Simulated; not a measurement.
# Simulated STM of Cu(100)-(3x1)-Si surface alloy, part 2 of 2

What would an STM show on Cu(100)-(3x1)-Si surface alloy at several biases?

Plane-wave DFT, PBE-D3(BJ), built-in PAW (the session's first sound run).

So far, work function, upper face (eV): step 2 (relaxation) 4.64; step 3 (images and spectra) 4.63.

### Step 4. A changed input

A run with a changed input: it repeats the earlier run that gave the images with kpoints.mp_grid.grid from [8, 24, 1] to [2, 6, 1]; its output block differs too.

Input file input.yaml:

```yaml
crystal:
  lattice:
    - [7.6579664403, 0.0, 0.0]
    - [0.0, 2.5526554801, 0.0]
    - [0.0, 0.0, 22.715]
  atoms:
    - { symbol: Cu, position: [0.1666666667, 0.5, 0.3742020691] }
    - { symbol: Cu, position: [0.5000000017, 0.5, 0.3742020691] }
    - { symbol: Cu, position: [0.8333333317, 0.5, 0.3742020691] }
    - { symbol: Cu, position: [1.7e-09, 0.0, 0.4536649791] }
    - { symbol: Cu, position: [0.3333333317, 0.0, 0.4536649791] }
    - { symbol: Cu, position: [0.6666666667, 0.0, 0.4536649791] }
    - { symbol: Cu, position: [0.1666666667, 0.5, 0.5331021369] }
    - { symbol: Cu, position: [0.5008570273, 0.5, 0.5321465766] }
    - { symbol: Cu, position: [0.832476306, 0.5, 0.5321465766] }
    - { symbol: Cu, position: [-0.0023171491, 0.0, 0.610081586] }
    - { symbol: Cu, position: [0.3356504824, 0.0, 0.610081586] }
    - { symbol: Si, position: [0.6666666667, 0.0, 0.6100331714] }
kpoints:
  mp_grid: { grid: [2, 6, 1] }
hamiltonian:
  xc: pbe
  dispersion: d3bj
scf:
  occupations: { method: fermi_dirac, width: 0.05 }
  convergence: { dr2_threshold: 1.0e-09 }
  n_extra_bands: 25
efield:
  axis: 3
  dipole_correction: true
  ramp_position: 0.97
  ramp_width: 0.06
output:
  band_densities: [{ e_range: [-0.7, 0] }, { e_range: [0, 0.7] }]
  write_potential: true
  write_density: true
  volumetric_format: npy
```

The run is started by

```sh
$ dft run input.yaml --threads 4 --pin off --max-ram 6144MiB --backend cpu --events-out ev --progress --plain --runs-dir out
```

Elapsed: 38 s, on 4 threads of Arm Neoverse N1, shared host; peak memory 1.6 GiB; 2.4 min of CPU time.

```
                                      quantity  this run  earlier run  difference
                work function, upper face (eV)     4.533        4.630      -0.097
                 dipole along the normal (e·Å)  0.001389    -0.009937       0.011
                decay constant at -0.7 V (Å⁻¹)     1.204        1.174       0.030
corrugation at -0.7 V, setpoint from 2.5 Å (Å)    0.3103       0.3688      -0.058
                decay constant at +0.7 V (Å⁻¹)     1.102        1.120      -0.018
corrugation at +0.7 V, setpoint from 2.5 Å (Å)    0.6226       0.3317        0.29
```

What moves beyond 0.01 in its unit (for the dipole 0.5 % and 5e-5 e·Å, for corrugations under 0.1 Å a tenth of their size): dipole along the normal (+0.0113 e·Å), corrugation at +0.7 V, setpoint from 2.5 Å (+0.291 Å), work function, upper face (-0.0972 eV), corrugation at -0.7 V, setpoint from 2.5 Å (-0.0585 Å) and decay constant at -0.7 V (+0.0298 Å⁻¹), among others.

The change shows in the results, which are not taken further.

### Step 5. The same run with other settings: efield.ramp_width = 0.04

Another changed input: it repeats the earlier run that gave the images with efield.ramp_width from 0.06 to 0.04; its output block differs too.

input.yaml: that of step 4 with these lines changed.

```diff
@@ -19,3 +19,3 @@
 kpoints:
-  mp_grid: { grid: [2, 6, 1] }
+  mp_grid: { grid: [8, 24, 1] }
 hamiltonian:
@@ -31,3 +31,3 @@
   ramp_position: 0.97
-  ramp_width: 0.06
+  ramp_width: 0.04
 output:
```

Wall time 6.1 min (4 threads); peak memory 4.1 GiB; 24 min of CPU time.

Numbers from this step:

- dipole along the normal: -0.009908 e·Å
- step between the vacuum levels: 0.09174 eV

Tip height over the top atom over a1 and a2. Constant current at the density 6.741e-04 e/Å^3, sample bias -0.7 V.

Values in Å, 12 rows by 16 columns, each cell a mean:
```
2.51 2.53 2.54 2.54 2.53 2.51 2.46 2.45 2.51 2.61 2.67 2.67 2.61 2.50 2.45 2.47
2.50 2.53 2.53 2.53 2.52 2.50 2.45 2.44 2.49 2.59 2.65 2.65 2.59 2.48 2.44 2.46
2.49 2.51 2.52 2.52 2.51 2.48 2.43 2.40 2.45 2.55 2.61 2.61 2.55 2.45 2.40 2.43
2.47 2.50 2.51 2.51 2.50 2.47 2.41 2.37 2.42 2.51 2.57 2.57 2.51 2.41 2.38 2.41
2.45 2.48 2.50 2.50 2.48 2.45 2.39 2.34 2.38 2.47 2.53 2.53 2.46 2.37 2.34 2.39
2.45 2.48 2.49 2.49 2.48 2.44 2.38 2.33 2.36 2.45 2.51 2.51 2.44 2.35 2.33 2.38
2.45 2.48 2.49 2.49 2.48 2.45 2.38 2.34 2.37 2.46 2.52 2.52 2.46 2.36 2.34 2.39
2.46 2.49 2.50 2.50 2.49 2.46 2.40 2.36 2.40 2.49 2.55 2.55 2.49 2.39 2.36 2.40
2.48 2.51 2.52 2.52 2.51 2.48 2.43 2.40 2.45 2.54 2.60 2.60 2.54 2.44 2.40 2.43
2.50 2.52 2.53 2.53 2.52 2.49 2.44 2.42 2.48 2.58 2.64 2.63 2.57 2.47 2.42 2.45
2.51 2.53 2.54 2.54 2.53 2.51 2.46 2.45 2.51 2.61 2.67 2.66 2.60 2.50 2.45 2.46
2.51 2.54 2.54 2.54 2.53 2.51 2.47 2.46 2.52 2.62 2.68 2.67 2.61 2.51 2.46 2.47
```
Columns: a1 from 0 to 0.963; rows upwards: a2 from 0 to 0.944.

Tip height over the top atom over a1 and a2. Constant current at the density 7.901e-04 e/Å^3, sample bias +0.7 V.

Ten even steps from '0' (2.30 Å) to '9' (2.63 Å):
```
788888888765556789998765556
788888888765445689998654456
788888888765445678887654456
778888887764334567776543346
677888877654323456665432345
677788777653212244544221235
677777777653211123432111235
677777777643100012321000134
667777776643100012221000134
677777777643100012321000134
677777777653211123432111235
677788777653212244544221235
677888877654323456665432345
778888887764334567776543346
788888888765445678887654456
788888888765445689998654456
788888888765556789998765556
788888888765556789998765556
```
Columns: a1 from 0 to 0.963; rows upwards: a2 from 0 to 0.944.

```
                                      quantity   this run  earlier run  difference
                work function, upper face (eV)      4.630        4.630     -1.1e-4
                work function, lower face (eV)      4.538        4.538      1.2e-4
                 dipole along the normal (e·Å)  -0.009908    -0.009937      2.9e-5
                decay constant at -0.7 V (Å⁻¹)      1.174        1.174     -6.6e-6
corrugation at -0.7 V, setpoint from 2.5 Å (Å)     0.3688       0.3688      3.0e-7
                decay constant at +0.7 V (Å⁻¹)      1.120        1.120     -6.3e-6
corrugation at +0.7 V, setpoint from 2.5 Å (Å)     0.3317       0.3317      1.0e-7
```

Nothing in the table moves by 0.01 in its unit (for the dipole 0.5 % and 5e-5 e·Å).

### Step 6. What came out

```yaml
work_function: 4.63 eV
filled_states_sample_bias_minus_0p2_v_setpoint_the_mean_density_at_2p5_a: corrugation 0.42 Å, highest over Si
filled_states_sample_bias_minus_0p2_v_setpoint_the_mean_density_at_4_a: corrugation 0.11 Å, highest over Si
filled_states_sample_bias_minus_0p7_v_setpoint_the_mean_density_at_2p5_a: corrugation 0.37 Å, highest over Si
filled_states_sample_bias_minus_0p7_v_setpoint_the_mean_density_at_4_a: corrugation 0.096 Å, highest 1.3 Å off the nearest upper atom (Cu)
filled_states_sample_bias_minus_1p5_v_setpoint_the_mean_density_at_2p5_a: corrugation 0.34 Å, highest over Si
filled_states_sample_bias_minus_1p5_v_setpoint_the_mean_density_at_4_a: corrugation 0.092 Å, highest over Si
empty_states_sample_bias_plus_0p2_v_setpoint_the_mean_density_at_2p5_a: corrugation 0.40 Å, highest over Si
empty_states_sample_bias_plus_0p2_v_setpoint_the_mean_density_at_4_a: corrugation 0.12 Å, highest over Si
empty_states_sample_bias_plus_0p7_v_setpoint_the_mean_density_at_2p5_a: corrugation 0.33 Å, highest over Si
empty_states_sample_bias_plus_0p7_v_setpoint_the_mean_density_at_4_a: corrugation 0.30 Å, highest 1.3 Å off the nearest upper atom (Cu)
empty_states_sample_bias_plus_1p5_v_setpoint_the_mean_density_at_2p5_a: corrugation 0.32 Å, highest 0.7 Å off the nearest upper atom (Cu)
empty_states_sample_bias_plus_1p5_v_setpoint_the_mean_density_at_4_a: corrugation 0.36 Å, highest 1.3 Å off the nearest upper atom (Cu)
```

In words: The bright spots lie over Si or, by bias and height, over a site between the upper atoms in the filled states and over Si or, by bias and height, over a site between the upper atoms or, by bias and height, over a point to the side of Cu in the empty states, with corrugations from 0.092 to 0.42 Å. Between 3 and 5 Å the density falls as exp(−2κz) with κ from 1.05 to 1.21 Å⁻¹, so the current drops by a factor of 8.2 to 11 per ångström. The Tersoff-Hamann model takes an s-wave tip and leaves out forces between tip and sample. Images nearer than 3 Å are at the edge of what it can describe. The in-plane cell was held at the value typed in, not relaxed.

[Logs are printed without paths, hosts, clocks, repeated set-up lines and the standing remarks that a program may print on its own settings, such as how far it seeks lower states.]

[Hosts, paths, dates, database ids (printed as entryN), source tags and the programs' standing remarks are cut or masked in the printed files.]
